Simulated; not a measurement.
## H-GaAs-H chair bilayer (AA) in a perpendicular field

Aim: how the H-GaAs-H chair bilayer (AA) screens a field along its normal, and what the field does to its bands. A positive field points along +c.

Calculated with an electronic-structure code; plane-wave DFT, PBE-D3(BJ), built-in PAW, in the first sound run; inputs show where later runs differ.

**1. The starting structure**

The cell holds 8 atoms: 4 H, 2 As and 2 Ga. Cell: a = 3.977 Å, b = 3.977 Å, c = 50.967 Å, α = 90.0°, β = 90.0°, γ = 120.0°. Regions: layer 1: H-GaAs-H chair, 4 atoms (2 H, 1 As and 1 Ga); layer 2: H-GaAs-H chair, 4 atoms (2 H, 1 As and 1 Ga). Vacuum lies along c.

**2. Relaxing the slab**

The starting cell is a guess, so the in-plane lattice and the atoms are relaxed first, with the slab cut off from its images along the normal.

The input, input.yaml:

```yaml
crystal:
  lattice:
    - [3.9765, 0.0, 0.0]
    - [-1.98825, 3.4437500181, 0.0]
    - [0.0, 0.0, 50.9666666651]
  atoms:
    - { symbol: H, position: [0.6666666667, 0.3333333333, 0.4022236756] }
    - { symbol: As, position: [0.6666666667, 0.3333333333, 0.4316546763] }
    - { symbol: Ga, position: [0.3333333333, 0.6666666667, 0.4474166122] }
    - { symbol: H, position: [0.3333333333, 0.6666666667, 0.4774362328] }
    - { symbol: H, position: [0.6666666667, 0.3333333333, 0.5225637672] }
    - { symbol: As, position: [0.6666666667, 0.3333333333, 0.5519947678] }
    - { symbol: Ga, position: [0.3333333333, 0.6666666667, 0.5677567037] }
    - { symbol: H, position: [0.3333333333, 0.6666666667, 0.5977763244] }
  periodic: [true, true, false]
kpoints:
  mp_grid: { grid: [12, 12, 1] }
hamiltonian:
  xc: pbe
  dispersion: d3bj
scf:
  occupations: { method: fermi_dirac, width: 0.05 }
  convergence: { dr2_threshold: 1.0e-09 }
relax:
  f_tol: 0.004
  max_steps: 90
  cell: {}
output:
  write_potential: true
  write_density: true
  volumetric_format: npy
```

On the command line:

```console
$ dft run input.yaml --threads 4 --pin off --max-ram 6144MiB --backend cpu --events-out ev --progress --plain --runs-dir out
```

Numbers of over 12 decimals in the logs are rounded to 6 here.

What it wrote:

```text
Warning: relax.cell: scf.convergence.dr2_threshold = 1e-9 eV is looser than the 2.00668337041e-10 eV advised for a relaxation that steers and ends on the stress (1e-10 eV for each atom of the cell: 8, times the square of relax.cell.stress_2d_tol = 0.05 N/m over 20.0 Å (the atoms' height at the walk's start and 5 Å past either face), 2.504e-2 GPa, over a crystal's default 0.05). What an SCF threshold leaves in a stress goes as its square root, and in the free energy as the threshold itself, and one threshold admits the most on a small cell: [figures from the program's tests cut] Set scf.convergence.dr2_threshold to 2.00668337041e-10 eV or tighter. [rest of the remark cut]
Engine: dft, aarch64-unknown-linux-gnu
Pseudopotentials: kind: paw
Pseudopotential: H, paw, valence charge 1, recommended cutoff 420 eV (normal), H.paw
Pseudopotential: As, paw, valence charge 15, recommended cutoff 420 eV (normal), As.paw
Pseudopotential: Ga, paw, valence charge 13, recommended cutoff 420 eV (normal), Ga.paw
Functional definition: PBE
  parameter kappa = 0.804
  parameter beta = 0.066725
  exchange = pbe_x(kappa = kappa, mu = beta*pi^2/3)
  correlation = pbe_c(beta = beta)
Crystal: 8 atoms, lattice volume = 697.941 Å³
Basis set: ecut = 420 eV, 13779 PW (Γ), exchange–correlation on 54×54×720 points (8 copies of the dense FFT grid, shifted against one another)
Bands: 38, of which v1, the nominal top of the filled ones, is band 30 counted from 1 (29 counted from 0)
Symmetry: 6 space group operations
Space group: P3m1 (ITA 156), of the structure as read, at distance tolerance 8.9e-5 Å
k-points: 19 of 144 (time reversal used)
Non-local potential: H, projectors of the file, l = 0: 2, l = 1: 1
Non-local potential: As, projectors of the file, l = 0: 2, l = 1: 2, l = 2: 3, l = 3: 1
Non-local potential: Ga, projectors of the file, l = 0: 2, l = 1: 2, l = 2: 3, l = 3: 1
PAW form: soft (Blöchl's): semilocal exchange-correlation on the pseudo side does not see the compensation charge
PAW one-centre angular grid: H, 110 points (default); XC on 64 Gauss nodes
PAW one-centre angular grid: As, 590 points (default); XC on 64 Gauss nodes
PAW one-centre angular grid: Ga, 590 points (default); XC on 64 Gauss nodes
Initial density: superposition of atomic densities (neutral atoms: chi_scale 0, normalization atom), corrected by the library's trained network
Initial wavefunctions: pseudopotential atomic-orbital guess
Functional: x = pbe(κ = 0.804, μ = 0.219515), c = pbe(β = 0.066725)
SCF iter   1: F=—  HF=-17342.698323 eV  |F-HF|=—  |Δ(HF+E_count)|=         —  Δρ=1.18e-3  dr2=2.94e-2  ethr=1.77e-3  ⟨swp⟩=11.6  Hψ=3985  notcnv=0  defer=3
preconditioner: auto → Resta (q_TF=auto, 1.813 Å⁻¹)  ε∞=1.4  [insulator: Δε(μ)=1.362 eV  Ē_g=14.068 eV  σ=0.050 eV  W_gap=1.00  n_scr=28 (ndim 8)  ℏωp=8.9 eV  f_vac=0.777  D(μ)=0.00/eV (n_scr^D=0)  ε∞_Penn≈1.4  vacuum switching on, ρ_ref=1.4e-2 e/Å³]
SCF iter   2: F=—  HF=-17342.687141 eV  |F-HF|=—  |Δ(HF+E_count)|=   1.12e-2  Δρ=6.96e-4  dr2=7.77e-3  ethr=4.89e-5  ⟨swp⟩=3.9  Hψ=1557  notcnv=0  defer=46
SCF iter   3: F=—  HF=-17342.687125 eV  |F-HF|=—  |Δ(HF+E_count)|=   1.58e-5  Δρ=3.19e-4  dr2=4.13e-3  ethr=1.30e-5  ⟨swp⟩=2.8  Hψ=1231  notcnv=0  defer=46
SCF iter   4: F=—  HF=-17342.686729 eV  |F-HF|=—  |Δ(HF+E_count)|=   3.96e-4  Δρ=1.35e-4  dr2=2.28e-4  ethr=6.88e-6  ⟨swp⟩=2.7  Hψ=975  notcnv=0  defer=46
SCF iter   5: F=—  HF=-17342.686822 eV  |F-HF|=—  |Δ(HF+E_count)|=   9.23e-5  Δρ=6.34e-5  dr2=3.32e-5  ethr=3.81e-7  ⟨swp⟩=3.1  Hψ=1317  notcnv=0  defer=45
SCF iter   6: F=—  HF=-17342.686817 eV  |F-HF|=—  |Δ(HF+E_count)|=   4.37e-6  Δρ=2.05e-5  dr2=2.93e-6  ethr=5.53e-8  ⟨swp⟩=2.7  Hψ=1197  notcnv=0  defer=45
SCF iter   7: F=—  HF=-17342.686832 eV  |F-HF|=—  |Δ(HF+E_count)|=   1.49e-5  Δρ=7.88e-6  dr2=1.91e-6  ethr=4.89e-9  ⟨swp⟩=3.4  Hψ=1479  notcnv=0  defer=45
SCF iter   8: F=—  HF=-17342.686832 eV  |F-HF|=—  |Δ(HF+E_count)|=   8.43e-8  Δρ=3.59e-6  dr2=1.04e-7  ethr=3.18e-9  ⟨swp⟩=2.1  Hψ=836  notcnv=0  defer=45
SCF iter   9: F=—  HF=-17342.686832 eV  |F-HF|=—  |Δ(HF+E_count)|=   1.59e-7  Δρ=1.23e-6  dr2=9.58e-9  ethr=1.74e-10  ⟨swp⟩=3.6  Hψ=1430  notcnv=0  defer=45
SCF iter  10: F=-17342.686832 eV  HF=-17342.686832 eV  |F-HF|=4.37e-9  |Δ(HF+E_count)|=   2.63e-8  Δρ=3.74e-7  dr2=7.11e-10  ethr=1.67e-12  ⟨swp⟩=8.6  Hψ=5267  notcnv=0
SCF 1 converged in 10 iterations: F = -17342.686832 eV  dr2 = 7.11e-10
  greatest PAW one-centre occupation: 0.999 electrons in one spin orbital (limit 2), on the As atom at site 5 (counted from 0), in its partial waves of l = 2
relax step   1: F+E_penalty+E_count = -17342.68683249 eV  Δ(F+E_penalty+E_count) = +0.000e0 eV  max|allowed force component| = 4.407e-1 eV/Å  Δτ_max = 0.0000 Å  P = +2.041 N/m  Ω = 697.941 Å³  fix = [c, alpha, beta]  reactions: c +0.000 N/m  (10 SCF iters, accepted)
Crystal: 8 atoms, lattice volume = 709.754 Å³
Basis set: ecut = 420 eV, 13947 PW (Γ), exchange–correlation on 54×54×720 points (8 copies of the dense FFT grid, shifted against one another)
Initial density: handed on by an earlier stage of this run
Initial wavefunctions: those handed on with the density
iter 1 solved again at ethr=6.86e-4 eV; its pass at ethr=3.10e-3 eV (dr2=4.12e-1 eV) is discarded
SCF iter   1: F=—  HF=-17342.817773 eV  |F-HF|=—  |Δ(HF+E_count)|=         —  Δρ=9.68e-3  dr2=4.20e-1  ethr=6.86e-4  ⟨swp⟩=2.0  Hψ=4461  notcnv=0
preconditioner: auto → Resta (q_TF=auto, 1.807 Å⁻¹)  ε∞=1.4  [insulator: Δε(μ)=0.657 eV  Ē_g=13.844 eV  σ=0.050 eV  W_gap=1.00  n_scr=28 (ndim 8)  ℏωp=8.8 eV  f_vac=0.784  D(μ)=0.00/eV (n_scr^D=0)  ε∞_Penn≈1.4  vacuum switching on, ρ_ref=1.4e-2 e/Å³]
SCF iter   2: F=—  HF=-17342.762970 eV  |F-HF|=—  |Δ(HF+E_count)|=   5.48e-2  Δρ=3.76e-3  dr2=1.09e-1  ethr=6.86e-4  ⟨swp⟩=4.3  Hψ=1263  notcnv=0
SCF iter   3: F=—  HF=-17342.756031 eV  |F-HF|=—  |Δ(HF+E_count)|=   6.94e-3  Δρ=2.60e-3  dr2=7.21e-2  ethr=1.81e-4  ⟨swp⟩=4.7  Hψ=1646  notcnv=0  defer=30
SCF iter   4: F=—  HF=-17342.745515 eV  |F-HF|=—  |Δ(HF+E_count)|=   1.05e-2  Δρ=3.69e-4  dr2=6.91e-4  ethr=1.20e-4  ⟨swp⟩=3.2  Hψ=1075  notcnv=0  defer=44
SCF iter   5: F=—  HF=-17342.745423 eV  |F-HF|=—  |Δ(HF+E_count)|=   9.19e-5  Δρ=1.18e-4  dr2=9.24e-5  ethr=1.15e-6  ⟨swp⟩=3.4  Hψ=1604  notcnv=0  defer=44
SCF iter   6: F=—  HF=-17342.745385 eV  |F-HF|=—  |Δ(HF+E_count)|=   3.81e-5  Δρ=3.33e-5  dr2=5.08e-6  ethr=1.54e-7  ⟨swp⟩=2.4  Hψ=1070  notcnv=0  defer=44
SCF iter   7: F=—  HF=-17342.745401 eV  |F-HF|=—  |Δ(HF+E_count)|=   1.57e-5  Δρ=9.74e-6  dr2=3.90e-7  ethr=8.47e-9  ⟨swp⟩=2.9  Hψ=1386  notcnv=0  defer=45
[...]
relax step   7: F+E_penalty+E_count = -17342.79978783 eV  Δ(F+E_penalty+E_count) = -4.978e-4 eV  max|allowed force component| = 1.065e-2 eV/Å  Δτ_max = 0.0146 Å  P = -0.075 N/m  Ω = 723.672 Å³  energy of the carried Pulay correction = -2.617e-3 eV  fix = [c, alpha, beta]  reactions: c -0.000 N/m  (9 SCF iters, accepted)
[...]
relax step   8: F+E_penalty+E_count = -17342.79992926 eV  Δ(F+E_penalty+E_count) = -1.414e-4 eV  max|allowed force component| = 2.434e-3 eV/Å  Δτ_max = 0.0083 Å  P = -0.001 N/m  Ω = 722.930 Å³  energy of the carried Pulay correction = -2.543e-3 eV  fix = [c, alpha, beta]  reactions: c -0.000 N/m  (8 SCF iters, accepted)
Basis set: ecut = 420 eV, 14163 PW (Γ), exchange–correlation on 60×60×720 points (8 copies of the dense FFT grid, shifted against one another)
Initial wavefunctions: pseudopotential atomic-orbital guess (no wavefunctions were taken with the density)
iter 1 solved again at ethr=5.17e-7 eV; its pass at ethr=3.10e-3 eV (dr2=3.10e-4 eV) is discarded
SCF iter   1: F=—  HF=-17342.789859 eV  |F-HF|=—  |Δ(HF+E_count)|=         —  Δρ=1.81e-4  dr2=6.96e-6  ethr=5.17e-7  ⟨swp⟩=5.1  Hψ=6363  notcnv=0
preconditioner: auto → Resta (q_TF=auto, 1.802 Å⁻¹)  ε∞=1.4  [insulator: Δε(μ)=0.761 eV  Ē_g=13.849 eV  σ=0.050 eV  W_gap=1.00  n_scr=46 (ndim 8)  ℏωp=8.7 eV  f_vac=0.797  D(μ)=0.00/eV (n_scr^D=0)  ε∞_Penn≈1.4  vacuum switching on, ρ_ref=1.4e-2 e/Å³]
SCF iter   2: F=—  HF=-17342.798262 eV  |F-HF|=—  |Δ(HF+E_count)|=   8.40e-3  Δρ=9.08e-5  dr2=2.51e-6  ethr=1.16e-8  ⟨swp⟩=3.6  Hψ=1605  notcnv=0
SCF iter   3: F=—  HF=-17342.801756 eV  |F-HF|=—  |Δ(HF+E_count)|=   3.49e-3  Δρ=3.41e-5  dr2=1.27e-6  ethr=4.18e-9  ⟨swp⟩=3.7  Hψ=1455  notcnv=0
SCF iter   4: F=—  HF=-17342.802576 eV  |F-HF|=—  |Δ(HF+E_count)|=   8.20e-4  Δρ=7.30e-6  dr2=1.53e-7  ethr=2.12e-9  ⟨swp⟩=2.7  Hψ=1071  notcnv=0  defer=2
SCF iter   5: F=—  HF=-17342.802649 eV  |F-HF|=—  |Δ(HF+E_count)|=   7.30e-5  Δρ=1.49e-6  dr2=1.00e-8  ethr=2.55e-10  ⟨swp⟩=2.8  Hψ=1295  notcnv=0  defer=3
SCF iter   6: F=—  HF=-17342.802653 eV  |F-HF|=—  |Δ(HF+E_count)|=   3.71e-6  Δρ=5.16e-7  dr2=1.74e-9  ethr=1.67e-11  ⟨swp⟩=2.6  Hψ=1179  notcnv=0  defer=4
SCF iter   7: F=—  HF=-17342.802654 eV  |F-HF|=—  |Δ(HF+E_count)|=   8.64e-7  Δρ=2.41e-7  dr2=1.21e-9  ethr=1.67e-12  ⟨swp⟩=19.9  Hψ=5549  notcnv=0
iter 8 met the thresholds in force, and the SCF goes on: an eigenvalue changes by 1.13 meV, over its tolerance of 1.02 meV (output.eigenvalues, Limitations)
SCF iter   8: F=-17342.802654 eV  HF=-17342.802654 eV  |F-HF|=5.83e-8  |Δ(HF+E_count)|=   2.51e-7  Δρ=7.31e-8  dr2=2.91e-11  ethr=1.67e-12  ⟨swp⟩=12.8  Hψ=4154  notcnv=0
SCF iter   9: F=-17342.802654 eV  HF=-17342.802654 eV  |F-HF|=5.24e-10  |Δ(HF+E_count)|=   5.79e-8  Δρ=2.09e-8  dr2=3.14e-12  ethr=1.00e-12  ⟨swp⟩=8.3  Hψ=4007  notcnv=0
SCF 9 converged in 9 iterations: F = -17342.802654 eV  dr2 = 3.14e-12
relax step   9: F+E_penalty+E_count = -17342.80265416 eV  Δ(F+E_penalty+E_count) = -2.725e-3 eV  max|allowed force component| = 2.914e-3 eV/Å  Δτ_max = 0.0000 Å  P = +0.014 N/m  Ω = 722.930 Å³  fix = [c, alpha, beta]  reactions: c +0.000 N/m  stress off target by 1.39e-2 N/m on what of the cell is left free  SCF on the basis re-selected at this cell (its energy is not comparable with the rows above)  (9 SCF iters)
basis re-selected at this cell: Δ(F+E_penalty+E_count) = -2.725e-3 eV, ΔP = +0.015 N/m vs the last step (what re-selecting the basis moved, of the pressure what is left beyond the Pulay correction that the steps carried, after the strain that the cell walked since its last selection, with what the two solves' SCF thresholds leave and, on support functions, any second-order correction that the steps lacked; it is no measure of the basis error at this ecutwfc). The dense FFT grid was sized anew with the basis: this SCF ran on 30×30×360 points, the steps before it on 27×27×360, so part of this shift can come from that change (see relax.cell in the input reference). [rest of the remark cut]
WARN: The output density's exchange-correlation potential varies sharply where the density is thin. Do not read a vacuum level from v_tot or v_xc, or from such a field of the output density. On a cell that repeats whose density bears no net charge and no dipole along the vacuum's axis use v_es (v_loc + v_h of the components); under efield.dipole_correction with no amplitude use v_es + v_field, which holds any externa [...]
SCF converged after 9 iterations
an eigenvalue changed by more than its tolerance at an iteration that met the thresholds in force, so the SCF went on 1 time: the last check found none over its tolerance
Free energy (F): -17342.802654 eV
Harris-Foulkes:  -17342.802654 eV  (|F-HF|=5.24e-10)
Internal energy: -17342.802645 eV  (E = F + TS)
E sigma→0 (E₀):  -17342.802649 eV
Entropy (-TS):   -0.000010 eV (-0.001 meV/atom)
Fermi energy:    -4.382125 eV
--- Per-component energies (eV) ---
  E_band       = -1382.199108
  E_kinetic    = 489.367557
  E_local      = -234590.349686  (includes V_loc(G=0)·N_el)
  E_nonlocal   = -485.651118
  E_hartree    = 116941.986353
  E_xc         = -330.639100
  E_vxc        = -318.266643  (∫ρ·V_xc dr)
  E_paw        = -7650.438560  (= ΣΔE_a)
  E_vpaw       = -361.267046  (= ΣTr[D̂ρ^β])
  E_aug_tail   = -0.004951  (compensation charges beyond the density's cutoff)
  E_ewald      = 108283.847139
  E_disp       = -0.920278  (pairwise vdW)
  E_smearing   = -0.000010  (= −TS)
  E_closure    = 0.000000  (closes the sum)
  Σ components = -17342.802654   (vs F -17342.802654, Δ=0.00e0)
--- Forces (eV/Å), atoms counted from 1 ---
  atom   1  H     -0.00000000     0.00000000     0.00060514
  atom   2  As    -0.00000000    -0.00000000    -0.00128885
  atom   3  Ga    -0.00000000     0.00000000     0.00118280
  atom   4  H     -0.00000000    -0.00000000    -0.00084214
  atom   5  H     -0.00000000     0.00000000     0.00058892
  atom   6  As    -0.00000000    -0.00000000    -0.00291436
  atom   7  Ga     0.00000000     0.00000000     0.00282447
  atom   8  H      0.00000000     0.00000000    -0.00015674
  max |Σ_I F_I| component: 7.58e-7 eV/Å
--- 2D stress c σ (N/m, compression-positive) ---
        0.013897       0.000000      -0.000000
        0.000000       0.013897      -0.000000
       -0.000000      -0.000000       0.000000
  P = ½ c Tr σ = 0.0139 N/m
--- Band table (eV; the first three rows and the last of 19) ---
  k-point 0: bands = [... 26 lower, -5.8168, -5.8168, -4.7866, -4.7866, -4.0240, -2.9893, -2.0358, -1.0328, ... 4 higher]
  k-point 1: bands = [... 26 lower, -6.3160, -5.9387, -5.3937, -4.9086, -3.4145, -2.4271, -2.0040, -0.9734, ... 4 higher]
  k-point 2: bands = [... 26 lower, -6.7121, -6.2332, -6.2151, -5.2031, -2.7911, -2.0002, -1.7152, -0.7805, ... 4 higher]
  k-point 18: bands = [... 26 lower, -8.5737, -7.7545, -7.6870, -6.4885, -1.6314, -1.2694, -0.6621, 0.0957, ... 4 higher]
  the weakly bound empty levels are not read free of the cell's end (no_gap_told)
--- Relaxed structure (8 steps of the walk, 8 accepted, 1 SCFs on fresh bases) ---
  F+E_penalty+E_count = -17342.80265416 eV   max|allowed force component| = 2.914e-3 eV/Å   (the final SCF, on the basis selected at the relaxed cell)
  cell:  # Å, volume = 722.9299 Å³
    - [4.047060, 0, 0]
    - [-2.023530, 3.504857, 0]
    - [0, 0, 50.9666666651]
  atoms:
    - { symbol: H, position: [0.666667, 0.333333, 0.414253] }
    - { symbol: As, position: [0.666667, 0.333333, 0.444063] }
    - { symbol: Ga, position: [0.333333, 0.666667, 0.459539] }
    - { symbol: H, position: [0.333333, 0.666667, 0.490093] }
    - { symbol: H, position: [0.666667, 0.333333, 0.510054] }
    - { symbol: As, position: [0.666667, 0.333333, 0.539795] }
    - { symbol: Ga, position: [0.333333, 0.666667, 0.555204] }
    - { symbol: H, position: [0.333333, 0.666667, 0.585821] }
```

The job ended after 2 min (4 threads of Arm Neoverse V2, shared host; peak memory 1.3 GiB).

The steps of the relaxation:

| step | energy less that of the first step (eV) | largest force component (eV/Å) | volume (Å³) |
| --- | --- | --- | --- |
| 1 | 0.0000 | 0.4407 | 697.94 |
| 2 | -0.0586 | 0.1345 | 709.75 |
| 3 | -0.0882 | 0.0973 | 721.89 |
| 4 | -0.1070 | 0.0777 | 725.04 |
| 5 | -0.1075 | 0.0988 | 727.14 |
| 6 | -0.1125 | 0.0290 | 724.71 |
| 7 | -0.1130 | 0.0106 | 723.67 |
| 8 | -0.1131 | 0.0024 | 722.93 |
| 9* | -0.1158 | 0.0029 | 722.93 |

Relaxation steps marked * repeat the geometry before them on a plane-wave basis chosen anew for their cell, so energy and pressure can jump there.

Forces are held to the 6 operations that the run works with; a distortion that breaks them can't arise in this run.

| cell as run | before | after | change |
| --- | --- | --- | --- |
| a (Å) | 3.977 | 4.047 | +1.8 % |
| b (Å) | 3.977 | 4.047 | +1.8 % |

The atoms that moved most (Å, along periodic axes as changes of fractional coordinates times the final cell, across vacuum about the mean position):

| atom | dx | dy | dz | length |
| --- | --- | --- | --- | --- |
| H4 | 0.000 | 0.000 | 0.645 | 0.645 |
| Ga7 | 0.000 | 0.000 | -0.640 | 0.640 |
| H5 | 0.000 | 0.000 | -0.638 | 0.638 |
| As2 | 0.000 | 0.000 | 0.632 | 0.632 |
| As6 | 0.000 | 0.000 | -0.622 | 0.622 |
| Ga3 | 0.000 | 0.000 | 0.618 | 0.618 |
| H1 | 0.000 | 0.000 | 0.613 | 0.613 |
| H8 | 0.000 | 0.000 | -0.609 | 0.609 |

The lattice constant a goes from 3.977 to 4.047 Å.

(Part 1 of 4 ends here.)

[Logs are printed without paths, hosts, clocks, repeated set-up lines and the standing remarks that a program may print on its own settings, such as how far it seeks lower states.]

[Hosts, paths, dates, database ids (printed as entryN), source tags and the programs' standing remarks are cut or masked in the printed files.]

[Maps of the electrostatic potential energy from the program leave out the sawtooth potential of an applied field or a dipole correction, so their vacuum need not be flat; planar profiles and work functions include it.]
